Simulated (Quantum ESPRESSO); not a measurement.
# Collinear magnetic orders of RbMnF3 with Quantum ESPRESSO

Wanted: the moments of RbMnF3 and the energy of each order that was tried.

Method: LDA; plane waves with GBRV 1.5 LDA potentials, no spin-orbit coupling, in Quantum ESPRESSO 7.5.

## 1. The starting structure

The structure is cubic, space group Pm-3m (No. 221). The conventional cell has a = 4.232 Å, b = 4.232 Å, c = 4.232 Å, α = 90.00°, β = 90.00°, γ = 90.00°. Nearest to Rb lie 12 F at 2.99 Å. Mn has 6 F at 2.12 Å nearest. Nearest to F lie 2 Mn at 2.12 Å and 4 Rb at 2.99 Å. Farther neighbours and most contacts between anions are not listed.

Coordinates:

```cif
data_structure
_symmetry_space_group_name_H-M 'P 1'
_symmetry_Int_Tables_number 1
_cell_length_a 4.2325
_cell_length_b 4.2325
_cell_length_c 4.2325
_cell_angle_alpha 90.000
_cell_angle_beta 90.000
_cell_angle_gamma 90.000
_cell_volume 75.82
loop_
_atom_site_label
_atom_site_type_symbol
_atom_site_fract_x
_atom_site_fract_y
_atom_site_fract_z
_atom_site_occupancy
Rb1 Rb 0.00000 0.00000 0.00000 1
Mn2 Mn 0.50000 0.50000 0.50000 1
F3 F 0.50000 0.00000 0.50000 1
F4 F 0.50000 0.50000 0.00000 1
F5 F 0.00000 0.50000 0.50000 1
```

The cell comes from Materials Project 2023-11-01, a database of computed structures, and need not be the stable phase.

## 2. Start 1: ferro +

The signs are those of the starting moments on the seeded atoms, the atoms that are given a moment.

Contents of pw.in:

```
&CONTROL
  calculation = 'scf'
  prefix = 'pwscf'
  outdir = './tmp'
  pseudo_dir = './pseudo'
  disk_io = 'nowf'
/
&SYSTEM
  ibrav = 0
  nat = 5
  ntyp = 3
  ecutwfc = 40
  ecutrho = 280
  nbnd = 34
  occupations = 'smearing'
  smearing = 'fd'
  degauss = 0.00367493
  nspin = 2
  starting_magnetization(1) = 0
  starting_magnetization(2) = 0.3
  starting_magnetization(3) = 0
/
&ELECTRONS
  conv_thr = 1d-08
  electron_maxstep = 150
  mixing_beta = 0.3
/
ATOMIC_SPECIES
Rb     85.4678 rb_lda_v1.uspp.F.UPF
Mn     54.9380 mn_lda_v1.5.uspp.F.UPF
F      18.9984 f_lda_v1.4.uspp.F.UPF
CELL_PARAMETERS angstrom
   4.2324721400    0.0000000000    0.0000000000
   0.0000000000    4.2324721400    0.0000000000
   0.0000000000    0.0000000000    4.2324721400
ATOMIC_POSITIONS crystal
Rb      0.0000000000    0.0000000000    0.0000000000
Mn      0.5000000000    0.5000000000    0.5000000000
F       0.5000000000    0.0000000000    0.5000000000
F       0.5000000000    0.5000000000    0.0000000000
F       0.0000000000    0.5000000000    0.5000000000
K_POINTS automatic
6 6 6 0 0 0
```

Command:

```bash
$ OMP_NUM_THREADS=1 mpirun -n 4 pw.x -nk 4 -in pw.in > pw.out
```

The program printed:

```text
Program PWSCF v.7.5 starts

     Message from routine setup:
     using ibrav=0 with symmetry is DISCOURAGED, use correct ibrav instead

     K-points division:     npool     =       4
     Subspace diagonalization in iterative solution of the eigenvalue problem:

     G-vector sticks info
     --------------------
     sticks:   dense  smooth     PW     G-vecs:    dense   smooth      PW
     Sum        1433     805    241                40483    17461    2945

     Using Slab Decomposition

     bravais-lattice index     =            0
     lattice parameter (alat)  =       7.9982  a.u.
     unit-cell volume          =     511.6570 (a.u.)^3
     number of atoms/cell      =            5
     number of atomic types    =            3
     number of electrons       =        45.00
     number of Kohn-Sham states=           34
     kinetic-energy cutoff     =      40.0000  Ry
     charge density cutoff     =     280.0000  Ry
     scf convergence threshold =      1.0E-08
     mixing beta               =       0.3000
     number of iterations used =            8  plain     mixing
     Exchange-correlation=  SLA  PZ   NOGX NOGC
                           (   1   1   0   0   0   0   0)

     celldm(1)=   7.998213  celldm(2)=   0.000000  celldm(3)=   0.000000
     celldm(4)=   0.000000  celldm(5)=   0.000000  celldm(6)=   0.000000

     crystal axes: (cart. coord. in units of alat)
               a(1) = (   1.000000   0.000000   0.000000 )
               a(2) = (   0.000000   1.000000   0.000000 )
               a(3) = (   0.000000   0.000000   1.000000 )

     reciprocal axes: (cart. coord. in units 2 pi/alat)
               b(1) = (  1.000000  0.000000  0.000000 )
               b(2) = (  0.000000  1.000000  0.000000 )
               b(3) = (  0.000000  0.000000  1.000000 )

     PseudoPot. # 1 for Rb read from file:
     rb_lda_v1.uspp.F.UPF
     Pseudo is Ultrasoft + core correction, Zval =  9.0
     Generated by new atomic code, or converted to UPF format
     Using radial grid of  881 points,  6 beta functions with:
                l(1) =   0
                l(2) =   0
                l(3) =   1
                l(4) =   1
                l(5) =   2
                l(6) =   2
     Q(r) pseudized with  8 coefficients,  rinner =    1.900   1.900   1.900
                                                       1.900   1.900

     PseudoPot. # 2 for Mn read from file:
     mn_lda_v1.5.uspp.F.UPF
     Pseudo is Ultrasoft + core correction, Zval = 15.0
     Generated by new atomic code, or converted to UPF format
     Using radial grid of  859 points,  6 beta functions with:
                l(1) =   0
                l(2) =   0
                l(3) =   1
                l(4) =   1
                l(5) =   2
                l(6) =   2
     Q(r) pseudized with  8 coefficients,  rinner =    0.950   0.950   0.950
                                                       0.950   0.950

     PseudoPot. # 3 for F  read from file:
     f_lda_v1.4.uspp.F.UPF
     Pseudo is Ultrasoft, Zval =  7.0
     Generated by new atomic code, or converted to UPF format
     Using radial grid of  799 points,  4 beta functions with:
                l(1) =   0
                l(2) =   0
                l(3) =   1
                l(4) =   1
     Q(r) pseudized with  8 coefficients,  rinner =    0.950   0.950   0.950

     atomic species   valence    mass     pseudopotential
     Rb                9.00    85.46780     Rb( 1.00)
     Mn               15.00    54.93800     Mn( 1.00)
     F                 7.00    18.99840     F ( 1.00)

     Starting magnetic structure
     atomic species   magnetization
     Rb              0.000
     Mn              0.300
     F               0.000

     48 Sym. Ops., with inversion, found

   Cartesian axes

     site n.     atom                  positions (alat units)
         1        Rb     tau(   1) = (   0.0000000   0.0000000   0.0000000  )
         2        Mn     tau(   2) = (   0.5000000   0.5000000   0.5000000  )
         3        F      tau(   3) = (   0.5000000   0.0000000   0.5000000  )
         4        F      tau(   4) = (   0.5000000   0.5000000   0.0000000  )
         5        F      tau(   5) = (   0.0000000   0.5000000   0.5000000  )

     number of k points=    20  Fermi-Dirac smearing, width (Ry)=  0.0037
                       cart. coord. in units 2pi/alat
        k(    1) = (   0.0000000   0.0000000   0.0000000), wk =   0.0046296
        k(    2) = (   0.0000000   0.0000000   0.1666667), wk =   0.0277778
        k(    3) = (   0.0000000   0.0000000   0.3333333), wk =   0.0277778
        k(    4) = (   0.0000000   0.0000000  -0.5000000), wk =   0.0138889
        k(    5) = (   0.0000000   0.1666667   0.1666667), wk =   0.0555556
        [... 15 further k-points ...]

     Dense  grid:    40483 G-vectors     FFT dimensions: (  45,  45,  45)

     Smooth grid:    17461 G-vectors     FFT dimensions: (  36,  36,  36)

     Check: negative core charge=   -0.000024
     Generating pointlists ...
     new r_m :   0.2917 (alat units)  2.3329 (a.u.) for type    1
     new r_m :   0.2063 (alat units)  1.6496 (a.u.) for type    2
     new r_m :   0.2063 (alat units)  1.6496 (a.u.) for type    3

     Initial potential from superposition of free atoms

     starting charge      43.9956, renormalised to      45.0000

     negative rho (up, down):  3.348E-02 3.350E-02
     Starting wfcs are   35 randomized atomic wfcs

     Self-consistent Calculation

     iteration #  1     ecut=    40.00 Ry     beta= 0.30
     Davidson diagonalization with overlap
     ethr =  1.00E-02,  avg # of iterations =  3.9

     Threshold (ethr) on eigenvalues was too large:
     Diagonalizing with lowered threshold

     Davidson diagonalization with overlap
     ethr =  9.47E-04,  avg # of iterations =  1.2

     negative rho (up, down):  3.304E-02 3.304E-02

     total energy              =    -410.46561308 Ry
     estimated scf accuracy    <       0.43636795 Ry

     total magnetization       =     4.94 Bohr mag/cell
     absolute magnetization    =     4.94 Bohr mag/cell

     iteration #  2     ecut=    40.00 Ry     beta= 0.30
     Davidson diagonalization with overlap
     ethr =  9.70E-04,  avg # of iterations =  2.2

     negative rho (up, down):  3.290E-02 3.290E-02

     total energy              =    -410.54557203 Ry
     estimated scf accuracy    <       0.03864227 Ry

     total magnetization       =     5.00 Bohr mag/cell
     absolute magnetization    =     5.00 Bohr mag/cell

     iteration #  3     ecut=    40.00 Ry     beta= 0.30
     Davidson diagonalization with overlap
     ethr =  8.59E-05,  avg # of iterations =  1.9

     negative rho (up, down):  3.286E-02 3.287E-02

     total energy              =    -410.54622289 Ry
     estimated scf accuracy    <       0.01617386 Ry

     total magnetization       =     5.00 Bohr mag/cell
     absolute magnetization    =     5.00 Bohr mag/cell

     [... further iterations left out ...]

     iteration #  7     ecut=    40.00 Ry     beta= 0.30
     Davidson diagonalization with overlap
     ethr =  2.27E-08,  avg # of iterations =  1.9

     negative rho (up, down):  3.291E-02 3.292E-02

     total energy              =    -410.54766741 Ry
     estimated scf accuracy    <       0.00000270 Ry

     total magnetization       =     5.00 Bohr mag/cell
     absolute magnetization    =     5.00 Bohr mag/cell

     iteration #  8     ecut=    40.00 Ry     beta= 0.30
     Davidson diagonalization with overlap
     ethr =  5.99E-09,  avg # of iterations =  2.3

     negative rho (up, down):  3.291E-02 3.292E-02

     total energy              =    -410.54766781 Ry
     estimated scf accuracy    <       0.00000120 Ry

     total magnetization       =     5.00 Bohr mag/cell
     absolute magnetization    =     5.00 Bohr mag/cell

     iteration #  9     ecut=    40.00 Ry     beta= 0.30
     Davidson diagonalization with overlap
     ethr =  2.68E-09,  avg # of iterations =  2.2

     negative rho (up, down):  3.291E-02 3.291E-02

     total energy              =    -410.54766800 Ry
     estimated scf accuracy    <       0.00000008 Ry

     total magnetization       =     5.00 Bohr mag/cell
     absolute magnetization    =     5.00 Bohr mag/cell

     iteration # 10     ecut=    40.00 Ry     beta= 0.30
     Davidson diagonalization with overlap
     ethr =  1.71E-10,  avg # of iterations =  2.5

     negative rho (up, down):  3.291E-02 3.291E-02

     Magnetic moment per site  (integrated on atomic sphere of radius R)
     atom   1 (R=0.292)  charge=  7.3284  magn=  0.0003
     atom   2 (R=0.206)  charge= 12.3749  magn=  4.1587
     atom   3 (R=0.206)  charge=  6.6810  magn=  0.0837
     atom   4 (R=0.206)  charge=  6.6810  magn=  0.0837
     atom   5 (R=0.206)  charge=  6.6810  magn=  0.0837

     End of self-consistent calculation

     [... lines left out ...]
     the Fermi energy is     8.0893 ev

!    total energy              =    -410.54766802 Ry
     estimated scf accuracy    <          8.6E-09 Ry
     smearing contrib. (-TS)   =      -0.00000004 Ry
     internal energy E=F+TS    =    -410.54766798 Ry

     The total energy is F=E-TS. E is the sum of the following terms:
     one-electron contribution =    -240.50261320 Ry
     hartree contribution      =     141.26021088 Ry
     xc contribution           =     -67.03692113 Ry
     ewald contribution        =    -244.26834454 Ry

     total magnetization       =     5.00 Bohr mag/cell
     absolute magnetization    =     5.00 Bohr mag/cell

     convergence has been achieved in  10 iterations

=------------------------------------------------------------------------------=
   JOB DONE.
=------------------------------------------------------------------------------=
```

Elapsed: 12 s, on 4 MPI ranks of Intel Xeon Platinum 8488C (Sapphire Rapids), shared host; peak memory 0.48 GiB.

Spin moment in the atom's sphere by atom:

```tsv
atom	spin moment in the atom's sphere (μB)
Rb1	0.00
Mn2	4.16
F3	0.08
F4	0.08
F5	0.08
```

Read from the output:

* smearing term TS: 5.10e-7 eV
* magnetization: 5 μB
* absolute magnetization: 5.004 μB
* final state: ferromagnetic

Spin density in the ac plane at fractional y = 0.500, with atoms of Mn and F within 0.2 Å of it.

Ten even steps from '_' (0.0 e/Å³) to '@' (6.9 e/Å³), each cell a mean:
```
____________________________
____________________________
____________________________
____________________________
______________..____________
__________..====::__________
__________--@@@@==..________
__________::##@@==__________
__________..::--..__________
____________________________
____________________________
____________________________
____________________________
____________________________
```
Columns run along a (4.2 Å), rows up along c (4.2 Å). Atoms in or near the plane, at fractional coordinates: Mn at (0.50, 0.50), F at (0.50, 0.00), F at (0.00, 0.50).

Valence density in the ac plane at fractional y = 0.500, with atoms of Mn and F within 0.2 Å of it. It is the smooth field of the valence electrons, not physical close to the nuclei.

Values in e/Å³, 14 rows by 14 columns, each cell a mean:
```
 0  0  0  0  1  3  9 10  5  1  0  0  0  0
 0  0  0  0  0  1  3  3  2  1  0  0  0  0
 0  0  0  0  0  0  1  1  1  0  0  0  0  0
 0  0  0  0  0  0  0  0  0  0  0  0  0  0
 1  1  0  0  0  1  2  2  1  0  0  0  1  1
 5  2  1  0  1  3 10 12  5  1  0  1  2  5
12  5  1  0  1  7 17 16 12  2  0  1  3 10
10  5  1  0  1  6 17 17 10  2  0  1  3  9
 3  2  1  0  0  2  6  7  3  1  0  0  1  3
 1  0  0  0  0  0  1  1  1  0  0  0  0  1
 0  0  0  0  0  0  0  0  0  0  0  0  0  0
 0  0  0  0  0  1  1  1  1  0  0  0  0  0
 0  0  0  0  0  2  5  5  2  1  0  0  0  0
 0  0  0  0  1  3 10 12  5  1  0  0  0  0
```
Columns run along a (4.2 Å), rows up along c (4.2 Å). Atoms in or near the plane, at fractional coordinates: Mn at (0.50, 0.50), F at (0.50, 0.00), F at (0.00, 0.50).

[end of part 1 of 2]

[Logs and program files are shortened in this print: banners, set-up blocks, solver, clock and traceback lines can be left out without a mark of their own.]

[Logs are printed without paths, hosts, clocks, repeated set-up lines and the standing remarks that a program may print on its own settings, such as how far it seeks lower states.]

[Hosts, paths, dates, database ids (printed as entryN), source tags and the programs' standing remarks are cut or masked in the printed files.]

[Where a cell is said to come from a database of computed structures, the database is the Materials Project.]
